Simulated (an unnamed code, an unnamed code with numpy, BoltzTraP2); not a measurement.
# Ba2SeO (invented, CuAu-ordered zincblende type): |S| of electrons against n = N_ionised, fitted and tested on a withheld row

System: Ba2SeO (invented, CuAu-ordered zincblende type), 1 O, 1 Se and 2 Ba in the cell, space group P-4m2. Cell as run: a = 4.679, b = 4.679, c = 6.491 Å, angles 90.0, 90.0, 90.0°, 4 atoms. From the study “Ba2SeO (invented, CuAu-ordered zincblende type): polar coupling, polarons and model mobilities”.

Method: DFT PBE, scalar-relativistic, plane waves, PAW (unnamed code). Settings shared by all rows: cutoff 420 eV. The relaxation-time mobilities include in-scattering, computed again from the inputs after a first pass without it. The continuum model cannot tell whether a carrier traps itself on a few atoms, as holes do in many halides and oxides. Two models stand side by side: the polaron model dresses the carrier and counts polar modes alone, while the relaxation-time model keeps the bare mass and adds acoustic and impurity scattering, so their mobilities need not agree. Hellwarth's formula also reads low where kT is well under the phonon energy, by about 3kT/2ħω. These are closed-form models on parabolic, isotropic bands, good for trends.

Parabolic valleys; elastic rates added, polar scattering with in-scattering (Rode's ladder).

Computed values, one withheld:

| n = N_ionised (cm⁻³) | \|S\| of electrons (μV/K) |
| --- | --- |
| 1.000e15 | 944 |
| 1.000e16 | 747 |
| 1.000e17 | ? |
| 1.000e18 | 364 |
| 1.000e19 | 192 |
| 1.000e20 | 64 |

Q: Fit the rows given and predict the |S| of electrons at n = N_ionised = 1.000e17 cm⁻³.

**Law.** For a non-degenerate semiconductor the Seebeck coefficient moves by (k/e) ln 10 = 198 μV/K for each decade of carriers, a straight line in log10 n. Only rows with |S| over 200 μV/K (a picked bound, near the onset of degeneracy) and past any maximum of |S| are used. In symbols, S = c0 + c1 log10 n, with |S| of electrons in μV/K.

**Fit.** Least squares on 3 rows: the means are 16.3333 for log10 n and 685 for the value; the sums about the means are Sxx = 4.66667 and Sxy = -901. So c1 = Sxy/Sxx = -193.07 and c0 = 685 − c1 × 16.3333 = 3838.5.

| n = N_ionised (cm⁻³) | log10 n | computed | fit | computed − fit |
| --- | --- | --- | --- | --- |
| 1.000e15 | 15 | 944 | 942.5 | 1.5 |
| 1.000e16 | 16 | 747 | 749.4 | -2.4 |
| 1.000e18 | 18 | 364 | 363.2 | 0.8 |

The slope is -193 μV/K a decade, 97 % of the non-degenerate 198.

**Prediction.** At n = N_ionised = 1.000e17 cm⁻³, log10 n = 17, so the law predicts 556.3 μV/K. The computed value is 551 μV/K, 5.3 below the prediction (1.0 % of it). The row lies between fitted rows, so this is an interpolation.

Measured cost of this study's runs, whether or not they are used above (Ba2SeO, 4 atoms), all on 2 threads of Intel Xeon Platinum 8488C (Sapphire Rapids), shared host:

| program | run | level | k-mesh | cutoff | dense mesh | runs | wall time |
| --- | --- | --- | --- | --- | --- | --- | --- |
| unnamed code | SCF | PBE | 4×4×4 | 420 eV | – | 1 | 3.7 s |
| unnamed code | cell relaxation | PBE | 4×4×4 | 420 eV | – | 1 | 19 s |
| unnamed code | cell relaxation | PBE | 6×6×4 | 420 eV | – | 2 | 31 to 35 s each |
| unnamed code | SCF, dense-mesh levels and bands, from a saved state | PBE | 6×6×4 | 420 eV | 12×12×10 | 1 | 22 s |
| unnamed code | SCF and states at listed k-points, from a saved state | PBE | 6×6×4 | 420 eV | – | 3 | 4.9 to 18 s each |
| BoltzTraP2 | BoltzTraP2 interpolation and integration | PBE | – | – | 12×12×10 | 1 | 3.7 s |
| unnamed code | relaxation of atoms and states at listed k-points | PBE | 6×6×4 | 420 eV | – | 6 | 17 to 25 s each |
| unnamed code | SCF | PBE | 6×6×4 | 420 eV | – | 1 | 4.5 s |
| unnamed code | DFPT phonons | PBE | 6×6×4 | 420 eV | – | 1 | 1.9 min |
| unnamed code | SCF | PBE, spin-orbit | 6×6×4 | 420 eV | – | 1 | 27 s |
| unnamed code | SCF, dense-mesh levels and bands, from a saved state | PBE, spin-orbit | 6×6×4 | 420 eV | 12×12×8 | 1 | 2.4 min |
| unnamed code | SCF and states at listed k-points, from a saved state | PBE, spin-orbit | 6×6×4 | 420 eV | – | 3 | 34 s to 2.3 min each |
| BoltzTraP2 | BoltzTraP2 interpolation and integration | PBE, spin-orbit | – | – | 12×12×8 | 1 | 3.8 s |

[Hosts, paths, dates, database ids (printed as entryN), source tags and the programs' standing remarks are cut or masked in the printed files.]
